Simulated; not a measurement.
## Stack of 2H-MoOSe under Ti2CF2 MXene, upper layer turned by 180° in a perpendicular field

Wanted: the out-of-plane response of the stack of 2H-MoOSe under Ti2CF2 MXene, upper layer turned by 180°. A positive field points along +c.

Program: an electronic-structure code. Level of theory: plane-wave DFT, PBE-D3(BJ), built-in PAW. Results are calculated unless marked as measured.

### 1. The structure

The cell holds 8 atoms: 1 Se, 1 Mo, 1 O, 2 F, 2 Ti and 1 C. Cell: a = 3.087 Å, b = 3.087 Å, c = 28.042 Å, α = 90.0°, β = 90.0°, γ = 120.0°. Regions: layer 1: 2H-MoOSe, 3 atoms (1 Se, 1 Mo and 1 O); layer 2: Ti2CF2 MXene, 5 atoms (2 F, 2 Ti and 1 C). Vacuum lies along c.

### 2. Relaxation

The starting cell is a guess, so the in-plane lattice and the atoms are relaxed first, with the slab cut off from its images along the normal. The program lengthens the vector along the normal by itself, so c and the volume that it reports differ from the typed ones.

The input, input.yaml:

```yaml
crystal:
  lattice:
    - [3.087046, 0.0, 0.0]
    - [-1.543523, 2.6734602587, 0.0]
    - [0.0, 0.0, 28.041577917]
  atoms:
    - { symbol: Se, position: [0.3333333333, 0.6666666667, 0.3209519816] }
    - { symbol: Mo, position: [0.0, 0.0, 0.3890054819] }
    - { symbol: O, position: [0.3333333333, 0.6666666667, 0.4267262365] }
    - { symbol: F, position: [0.0, 0.0, 0.5265779641] }
    - { symbol: Ti, position: [0.6666666667, 0.3333333333, 0.5591894794] }
    - { symbol: C, position: [0.3333333333, 0.6666666667, 0.6028129912] }
    - { symbol: Ti, position: [0.0, 0.0, 0.6464365031] }
    - { symbol: F, position: [0.6666666667, 0.3333333333, 0.6790480184] }
  periodic: [true, true, false]
kpoints:
  mp_grid: { grid: [12, 12, 1] }
hamiltonian:
  xc: pbe
  dispersion: d3bj
scf:
  occupations: { method: fermi_dirac, width: 0.05 }
  convergence: { dr2_threshold: 1.0e-09 }
relax:
  f_tol: 0.004
  max_steps: 90
  cell: {}
output:
  write_potential: true
  write_density: true
  volumetric_format: npy
```

On the command line:

```
dft run input.yaml --threads 4 --pin off --max-ram 6144MiB --backend cpu --events-out ev --progress --plain --runs-dir out
```

Numbers of over 12 decimals in the logs are rounded to 6 here.

The program printed:

```text
Warning: crystal.periodic: the lattice vector that does not repeat stood 0.000° off the slab's normal, 28.042 Å along it as the deck builds it. The run solves the slab on a vector along the normal, 43.883 Å long, with every atom where it was (on the deck's vector they left 18.00 Å outside them, and the widest stretch free of ions among them is 2.80 Å). A fractional position that the run reports is one of the run's ce [...]
Warning: relax.cell: scf.convergence.dr2_threshold = 1e-9 eV is looser than the 1.99171027561e-10 eV advised for a relaxation that steers and ends on the stress (1e-10 eV for each atom of the cell: 8, times the square of relax.cell.stress_2d_tol = 0.05 N/m over 20.0 Å (the atoms' height at the walk's start and 5 Å past either face), 2.495e-2 GPa, over a crystal's default 0.05). What an SCF threshold leaves in a stress goes as its square root, and in the free energy as the threshold itself, and one threshold admits the most on a small cell: [figures from the program's tests cut] Set scf.convergence.dr2_threshold to 1.99171027561e-10 eV or tighter. [rest of the remark cut]
crystal.periodic: the lattice vector that does not repeat stood 0.000° off the slab's normal, 28.042 Å along it as the deck builds it. The run solves the slab on a vector along the normal, 43.883 Å long, with every atom where it was (on the deck's vector they left 18.00 Å outside them, and the widest stretch free of ions among them is 2.80 Å). A fractional position that the run reports is one of the run's cell, which [...]
Engine: dft, aarch64-unknown-linux-gnu
Pseudopotentials: kind: paw
Pseudopotential: Se, paw, valence charge 16, recommended cutoff 420 eV (normal), Se.paw
Pseudopotential: Mo, paw, valence charge 14, recommended cutoff 420 eV (normal), Mo.paw
Pseudopotential: O, paw, valence charge 6, recommended cutoff 420 eV (normal), O.paw
Pseudopotential: F, paw, valence charge 7, recommended cutoff 420 eV (normal), F.paw
Pseudopotential: Ti, paw, valence charge 12, recommended cutoff 420 eV (normal), Ti.paw
Pseudopotential: C, paw, valence charge 4, recommended cutoff 420 eV (normal), C.paw
Functional definition: PBE
  parameter kappa = 0.804
  parameter beta = 0.066725
  exchange = pbe_x(kappa = kappa, mu = beta*pi^2/3)
  correlation = pbe_c(beta = beta)
Crystal: 8 atoms, lattice volume = 362.172 Å³
Basis set: ecut = 420 eV, 7071 PW (Γ), exchange–correlation on 48×48×600 points (8 copies of the dense FFT grid, shifted against one another)
Bands: 47, of which v1, the nominal top of the filled ones, is band 39 counted from 1 (38 counted from 0)
Symmetry: 6 space group operations
Space group: P3m1 (ITA 156), of the structure as read, at distance tolerance 7.1e-5 Å
k-points: 19 of 144 (time reversal used)
Non-local potential: Se, projectors of the file, l = 0: 2, l = 1: 2, l = 2: 3, l = 3: 1
Non-local potential: Mo, projectors of the file, l = 0: 3, l = 1: 2, l = 2: 2, l = 3: 1
Non-local potential: O, projectors of the file, l = 0: 2, l = 1: 2, l = 2: 1
Non-local potential: F, projectors of the file, l = 0: 2, l = 1: 2, l = 2: 1
Non-local potential: Ti, projectors of the file, l = 0: 3, l = 1: 2, l = 2: 3, l = 3: 1
Non-local potential: C, projectors of the file, l = 0: 2, l = 1: 2, l = 2: 1
PAW form: soft (Blöchl's): semilocal exchange-correlation on the pseudo side does not see the compensation charge
PAW one-centre angular grid: Se, 590 points (default); XC on 64 Gauss nodes
PAW one-centre angular grid: Mo, 590 points (default); XC on 64 Gauss nodes
PAW one-centre angular grid: O, 110 points (default); XC on 64 Gauss nodes
PAW one-centre angular grid: F, 110 points (default); XC on 64 Gauss nodes
PAW one-centre angular grid: Ti, 590 points (default); XC on 64 Gauss nodes
PAW one-centre angular grid: C, 110 points (default); XC on 64 Gauss nodes
Initial density: superposition of atomic densities (neutral atoms: chi_scale 0, normalization atom), corrected by the library's trained network
Initial wavefunctions: pseudopotential atomic-orbital guess
Functional: x = pbe(κ = 0.804, μ = 0.219515), c = pbe(β = 0.066725)
SCF iter   1: F=—  HF=-17866.587055 eV  |F-HF|=—  |Δ(HF+E_count)|=         —  Δρ=4.85e-3  dr2=3.18e-1  ethr=1.77e-3  ⟨swp⟩=11.1  Hψ=5136  notcnv=0
preconditioner: auto → LDOS  [metal: Δε(μ)=0.066 eV  Ē_g=8.233 eV  σ=0.050 eV  W_gap=0.31  n_scr=28 (ndim 8)  ℏωp=12.3 eV  f_vac=0.703  D(μ)=1.94/eV (n_scr^D=12)  β→1.0]
SCF iter   2: F=—  HF=-17866.756376 eV  |F-HF|=—  |Δ(HF+E_count)|=   1.69e-1  Δρ=1.77e-2  dr2=2.36e1  ethr=4.08e-4  ⟨swp⟩=4.2  Hψ=2182  notcnv=0  defer=1  recentre
SCF iter   3: F=—  HF=-17866.581612 eV  |F-HF|=—  |Δ(HF+E_count)|=   1.75e-1  Δρ=3.45e-3  dr2=2.60e-1  ethr=4.08e-4  ⟨swp⟩=4.6  Hψ=2264  notcnv=0  defer=3
SCF iter   4: F=—  HF=-17866.578387 eV  |F-HF|=—  |Δ(HF+E_count)|=   3.23e-3  Δρ=1.95e-3  dr2=5.79e-2  ethr=3.33e-4  ⟨swp⟩=2.6  Hψ=1301  notcnv=0  defer=1
SCF iter   5: F=—  HF=-17866.574616 eV  |F-HF|=—  |Δ(HF+E_count)|=   3.77e-3  Δρ=6.38e-4  dr2=7.67e-3  ethr=7.42e-5  ⟨swp⟩=2.9  Hψ=1485  notcnv=0  defer=1
SCF iter   6: F=—  HF=-17866.574481 eV  |F-HF|=—  |Δ(HF+E_count)|=   1.35e-4  Δρ=2.85e-4  dr2=4.05e-4  ethr=9.84e-6  ⟨swp⟩=2.0  Hψ=1156  notcnv=0  defer=1
SCF iter   7: F=—  HF=-17866.574620 eV  |F-HF|=—  |Δ(HF+E_count)|=   1.39e-4  Δρ=2.45e-4  dr2=4.16e-4  ethr=5.19e-7  ⟨swp⟩=3.2  Hψ=1994  notcnv=0  defer=1
SCF iter   8: F=—  HF=-17866.574587 eV  |F-HF|=—  |Δ(HF+E_count)|=   3.34e-5  Δρ=8.95e-5  dr2=1.00e-4  ethr=5.19e-7  ⟨swp⟩=2.5  Hψ=1348  notcnv=0  defer=1
SCF iter   9: F=—  HF=-17866.574582 eV  |F-HF|=—  |Δ(HF+E_count)|=   5.24e-6  Δρ=2.36e-5  dr2=4.20e-6  ethr=1.29e-7  ⟨swp⟩=3.0  Hψ=1519  notcnv=0  defer=1
SCF iter  10: F=—  HF=-17866.574597 eV  |F-HF|=—  |Δ(HF+E_count)|=   1.56e-5  Δρ=7.70e-6  dr2=2.69e-7  ethr=5.39e-9  ⟨swp⟩=3.2  Hψ=1757  notcnv=0  defer=1
SCF iter  11: F=—  HF=-17866.574597 eV  |F-HF|=—  |Δ(HF+E_count)|=   1.23e-7  Δρ=2.74e-6  dr2=6.35e-8  ethr=3.45e-10  ⟨swp⟩=3.6  Hψ=2188  notcnv=0  defer=1
SCF iter  12: F=—  HF=-17866.574597 eV  |F-HF|=—  |Δ(HF+E_count)|=   5.50e-8  Δρ=1.11e-6  dr2=6.04e-9  ethr=8.14e-11  ⟨swp⟩=2.5  Hψ=1422  notcnv=0  defer=1
SCF iter  13: F=-17866.574598 eV  HF=-17866.574598 eV  |F-HF|=4.26e-9  |Δ(HF+E_count)|=   2.12e-8  Δρ=3.15e-7  dr2=5.98e-10  ethr=1.28e-12  ⟨swp⟩=10.6  Hψ=7732  notcnv=0
SCF 1 converged in 13 iterations: F = -17866.574598 eV  dr2 = 5.98e-10
  greatest PAW one-centre occupation: 1.000 electrons in one spin orbital (limit 2), on the Se atom at site 0 (counted from 0), in its partial waves of l = 2
[...]
relax step   5: F+E_penalty+E_count = -17867.97448631 eV  Δ(F+E_penalty+E_count) = -4.177e-3 eV  max|allowed force component| = 1.278e-1 eV/Å  Δτ_max = 0.0155 Å  P = -0.120 N/m  Ω = 350.810 Å³  energy of the carried Pulay correction = +8.011e-3 eV  fix = [c, alpha, beta]  reactions: c -0.000 N/m  (11 SCF iters, accepted)
[...]
relax step   6: F+E_penalty+E_count = -17867.97504710 eV  Δ(F+E_penalty+E_count) = -5.608e-4 eV  max|allowed force component| = 1.454e-2 eV/Å  Δτ_max = 0.0199 Å  P = -0.046 N/m  Ω = 351.118 Å³  energy of the carried Pulay correction = +7.790e-3 eV  fix = [c, alpha, beta]  reactions: c -0.000 N/m  (10 SCF iters, accepted)
[...]
relax step   7: F+E_penalty+E_count = -17867.97509411 eV  Δ(F+E_penalty+E_count) = -4.701e-5 eV  max|allowed force component| = 1.624e-3 eV/Å  Δτ_max = 0.0047 Å  P = -0.005 N/m  Ω = 351.082 Å³  energy of the carried Pulay correction = +7.816e-3 eV  fix = [c, alpha, beta]  reactions: c -0.000 N/m  (10 SCF iters, accepted)
[...]
relax step   8: F+E_penalty+E_count = -17867.96841477 eV  Δ(F+E_penalty+E_count) = +6.679e-3 eV  max|allowed force component| = 1.602e-3 eV/Å  Δτ_max = 0.0000 Å  P = -0.165 N/m  Ω = 351.082 Å³  fix = [c, alpha, beta]  reactions: c -0.000 N/m  stress off target by 1.65e-1 N/m on what of the cell is left free  SCF on the basis re-selected at this cell (its energy is not comparable with the rows above)  (8 SCF iters)
[...]
relax step   9: F+E_penalty+E_count = -17867.96862316 eV  Δ(F+E_penalty+E_count) = -2.084e-4 eV  max|allowed force component| = 9.412e-4 eV/Å  Δτ_max = 0.0007 Å  P = -0.010 N/m  Ω = 350.845 Å³  energy of the carried Pulay correction = +1.787e-4 eV  fix = [c, alpha, beta]  reactions: c -0.000 N/m  (8 SCF iters, accepted)
iter 1 solved again at ethr=1.02e-7 eV; its pass at ethr=3.10e-3 eV (dr2=7.92e-5 eV) is discarded
SCF iter   1: F=—  HF=-17867.968487 eV  |F-HF|=—  |Δ(HF+E_count)|=         —  Δρ=3.19e-6  dr2=9.93e-9  ethr=1.02e-7  ⟨swp⟩=6.9  Hψ=9575  notcnv=0
eigensolver tolerance schedule: the retry pair's looser diagonalisation over-reported the residual by 7980.30 of it (diagonalisation noise at 0.35 of the residual, at the tolerance the schedule requests for it); recorded, not acted on — ethr = c·dr2/N_el stays at c = 1.0e-1
preconditioner: auto → LDOS  [metal: Δε(μ)=0.019 eV  Ē_g=8.081 eV  σ=0.050 eV  W_gap=0.10  n_scr=28 (ndim 8)  ℏωp=12.5 eV  f_vac=0.704  D(μ)=2.58/eV (n_scr^D=16)  β→1.0]
SCF iter   2: F=—  HF=-17867.968465 eV  |F-HF|=—  |Δ(HF+E_count)|=   2.27e-5  Δρ=2.60e-6  dr2=2.19e-8  ethr=1.27e-11  ⟨swp⟩=6.7  Hψ=3946  notcnv=0
SCF iter   3: F=—  HF=-17867.968465 eV  |F-HF|=—  |Δ(HF+E_count)|=   2.52e-9  Δρ=7.53e-7  dr2=3.19e-9  ethr=1.27e-11  ⟨swp⟩=3.1  Hψ=1867  notcnv=0
SCF iter   4: F=—  HF=-17867.968465 eV  |F-HF|=—  |Δ(HF+E_count)|=  6.00e-10  Δρ=7.41e-7  dr2=5.31e-9  ethr=4.09e-12  ⟨swp⟩=3.2  Hψ=1775  notcnv=0
SCF iter   5: F=-17867.968465 eV  HF=-17867.968465 eV  |F-HF|=1.38e-10  |Δ(HF+E_count)|=  2.73e-10  Δρ=2.15e-7  dr2=2.75e-10  ethr=1.28e-12  ⟨swp⟩=14.4  Hψ=7903  notcnv=0
SCF 10 converged in 5 iterations: F = -17867.968465 eV  dr2 = 2.75e-10
relax step  10: F+E_penalty+E_count = -17867.96846453 eV  Δ(F+E_penalty+E_count) = +1.586e-4 eV  max|allowed force component| = 9.409e-4 eV/Å  Δτ_max = 0.0000 Å  P = -0.013 N/m  Ω = 350.845 Å³  fix = [c, alpha, beta]  reactions: c -0.000 N/m  stress off target by 1.26e-2 N/m on what of the cell is left free  SCF on the basis re-selected at this cell (its energy is not comparable with the rows above)  (5 SCF iters)
basis re-selected at this cell: Δ(F+E_penalty+E_count) = +1.586e-4 eV, ΔP = -0.003 N/m vs the last step (what re-selecting the basis moved, of the pressure what is left beyond the Pulay correction that the steps carried, after the strain that the cell walked since its last selection, with what the two solves' SCF thresholds leave and, on support functions, any second-order correction that the steps lacked; it is no m [...]
WARN: The output density's exchange-correlation potential varies sharply where the density is thin. Do not read a vacuum level from v_tot or v_xc, or from such a field of the output density. On a cell that repeats whose density bears no net charge and no dipole along the vacuum's axis use v_es (v_loc + v_h of the components); under efield.dipole_correction with no amplitude use v_es + v_field, which holds any externa [...]
SCF converged after 5 iterations
Free energy (F): -17867.968465 eV
Harris-Foulkes:  -17867.968465 eV  (|F-HF|=1.38e-10)
Internal energy: -17867.947425 eV  (E = F + TS)
E sigma→0 (E₀):  -17867.957945 eV
Entropy (-TS):   -0.021040 eV (-2.630 meV/atom)
Fermi energy:    -3.998330 eV
--- Per-component energies (eV) ---
  E_band       = -2154.449981
  E_kinetic    = 1787.160436
  E_local      = -480409.129212  (includes V_loc(G=0)·N_el)
  E_nonlocal   = -218.652034
  E_hartree    = 239029.303457
  E_xc         = -768.076864
  E_vxc        = -934.787788  (∫ρ·V_xc dr)
  E_paw        = -7863.704490  (= ΣΔE_a)
  E_vpaw       = -437.655983  (= ΣTr[D̂ρ^β])
  E_aug_tail   = 0.006152  (compensation charges beyond the density's cutoff)
  E_ewald      = 230577.264561
  E_disp       = -2.119430  (pairwise vdW)
  E_smearing   = -0.021040  (= −TS)
  E_closure    = 0.000000  (closes the sum)
  Σ components = -17867.968465   (vs F -17867.968465, Δ=0.00e0)
--- Forces (eV/Å), atoms counted from 1 ---
  atom   1  Se     0.00000000    -0.00000000     0.00043856
  atom   2  Mo     0.00000000    -0.00000000     0.00040127
  atom   3  O      0.00000000    -0.00000000    -0.00094046
  atom   4  F      0.00000000    -0.00000000    -0.00019382
  atom   5  Ti     0.00000000     0.00000000    -0.00020789
  atom   6  C      0.00000000     0.00000000     0.00019235
  atom   7  Ti     0.00000000    -0.00000000     0.00046220
  atom   8  F      0.00000000     0.00000000    -0.00014855
  max |Σ_I F_I| component: 3.66e-6 eV/Å
--- 2D stress c σ (N/m, compression-positive) ---
       -0.012609      -0.000000      -0.000000
       -0.000000      -0.012609      -0.000000
       -0.000000      -0.000000      -0.000000
  P = ½ c Tr σ = -0.0126 N/m
--- Band table (eV; the first three rows and the last of 19) ---
  k-point 0: bands = [... 35 lower, -6.5375, -6.5375, -4.9268, -4.0530, -4.0530, -3.7769, -2.8326, -2.8326, ... 4 higher]
  k-point 1: bands = [... 35 lower, -6.7090, -6.6301, -5.0452, -4.1791, -3.9281, -3.6965, -2.8839, -2.7732, ... 4 higher]
  k-point 2: bands = [... 35 lower, -6.8267, -6.8008, -5.4460, -4.5504, -3.5960, -3.4374, -3.3025, -2.7943, ... 4 higher]
  k-point 18: bands = [... 35 lower, -7.9835, -7.4875, -6.0253, -3.9805, -3.5834, -3.0105, -2.9771, -2.6212, ... 4 higher]
  the weakly bound empty levels are not read free of the cell's end (no_gap_told)
--- Relaxed structure (8 steps of the walk, 8 accepted, 2 SCFs on fresh bases) ---
  F+E_penalty+E_count = -17867.96846453 eV   max|allowed force component| = 9.409e-4 eV/Å   (the final SCF, on the basis selected at the relaxed cell)
  cell:  # Å, volume = 350.8446 Å³
    - [3.038388, 0, 0]
    - [-1.519194, 2.631321, 0]
    - [0, 0, 43.883156]
  atoms:
    - { symbol: Se, position: [0.333333, 0.666667, 0.209102] }
    - { symbol: Mo, position: [-5.0885221961447794e-17, -1.156482317371726e-17, 0.249531] }
    - { symbol: O, position: [0.333333, 0.666667, 0.275019] }
    - { symbol: F, position: [-5.088522196144761e-17, -1.1564823173716884e-17, 0.329730] }
    - { symbol: Ti, position: [0.666667, 0.333333, 0.357672] }
    - { symbol: C, position: [0.333333, 0.666667, 0.383656] }
    - { symbol: Ti, position: [-5.0885221961447597e-17, -1.1564823173716878e-17, 0.409542] }
    - { symbol: F, position: [0.666667, 0.333333, 0.438098] }
```

Elapsed: 1.7 min, on 4 threads of Arm Neoverse V2, shared host; peak memory 0.94 GiB; 6.8 min of CPU time.

This run has no spin polarisation, although Mo and Ti can carry a moment.

Step by step:

```
step  energy less that of the first step (eV)  largest force component (eV/Å)  volume (Å³)
   1                                   0.0000                          4.8660       362.17
   2                                  -1.1312                          2.4699       349.78
   3                                  -1.3742                          0.5753       347.97
   4                                  -1.3957                          0.2152       352.79
   5                                  -1.3999                          0.1278       350.81
   6                                  -1.4004                          0.0145       351.12
   7                                  -1.4005                          0.0016       351.08
  8*                                  -1.3938                          0.0016       351.08
   9                                  -1.3940                          0.0009       350.84
 10*                                  -1.3939                          0.0009       350.84
```

Relaxation steps marked * repeat the geometry before them on a plane-wave basis chosen anew for their cell, so energy and pressure can jump there.

The run keeps the 6 symmetry operations that it works with, so distortions that break them were not tested.

```
cell as run  before  after  change
      a (Å)   3.087  3.038  -1.6 %
      b (Å)   3.087  3.038  -1.6 %
```

The atoms that moved most (Å, along periodic axes as changes of fractional coordinates times the final cell, across vacuum about the mean position):

```
atom     dx     dy      dz  length
  F4  0.000  0.000  -0.296   0.296
  F8  0.000  0.000   0.184   0.184
 Se1  0.000  0.000   0.176   0.176
 Ti7  0.000  0.000  -0.155   0.155
  O3  0.000  0.000   0.103   0.103
  C6  0.000  0.000  -0.068   0.068
 Mo2  0.000  0.000   0.042   0.042
 Ti5  0.000  0.000   0.015   0.015
```

The relaxed structure:

```cif
data_structure
_symmetry_space_group_name_H-M 'P 1'
_symmetry_Int_Tables_number 1
_cell_length_a 3.0384
_cell_length_b 3.0384
_cell_length_c 43.8832
_cell_angle_alpha 90.000
_cell_angle_beta 90.000
_cell_angle_gamma 120.000
_cell_volume 350.84
loop_
_atom_site_label
_atom_site_type_symbol
_atom_site_fract_x
_atom_site_fract_y
_atom_site_fract_z
_atom_site_occupancy
Se1 Se 0.33333 0.66667 0.20910 1
Mo2 Mo 0.00000 0.00000 0.24953 1
O3 O 0.33333 0.66667 0.27502 1
F4 F 0.00000 0.00000 0.32973 1
Ti5 Ti 0.66667 0.33333 0.35767 1
C6 C 0.33333 0.66667 0.38366 1
Ti7 Ti 0.00000 0.00000 0.40954 1
F8 F 0.66667 0.33333 0.43810 1
```

Numbers from this step:

```
energy at zero smearing : -17867.9579 eV
```

The lattice constant a goes from 3.087 to 3.038 Å.

(Continued in part 2 of 3.)

[Logs are printed without paths, hosts, clocks, repeated set-up lines and the standing remarks that a program may print on its own settings, such as how far it seeks lower states.]

[Hosts, paths, dates, database ids (printed as entryN), source tags and the programs' standing remarks are cut or masked in the printed files.]

[Maps of the electrostatic potential energy from the program leave out the sawtooth potential of an applied field or a dipole correction, so their vacuum need not be flat; planar profiles and work functions include it.]
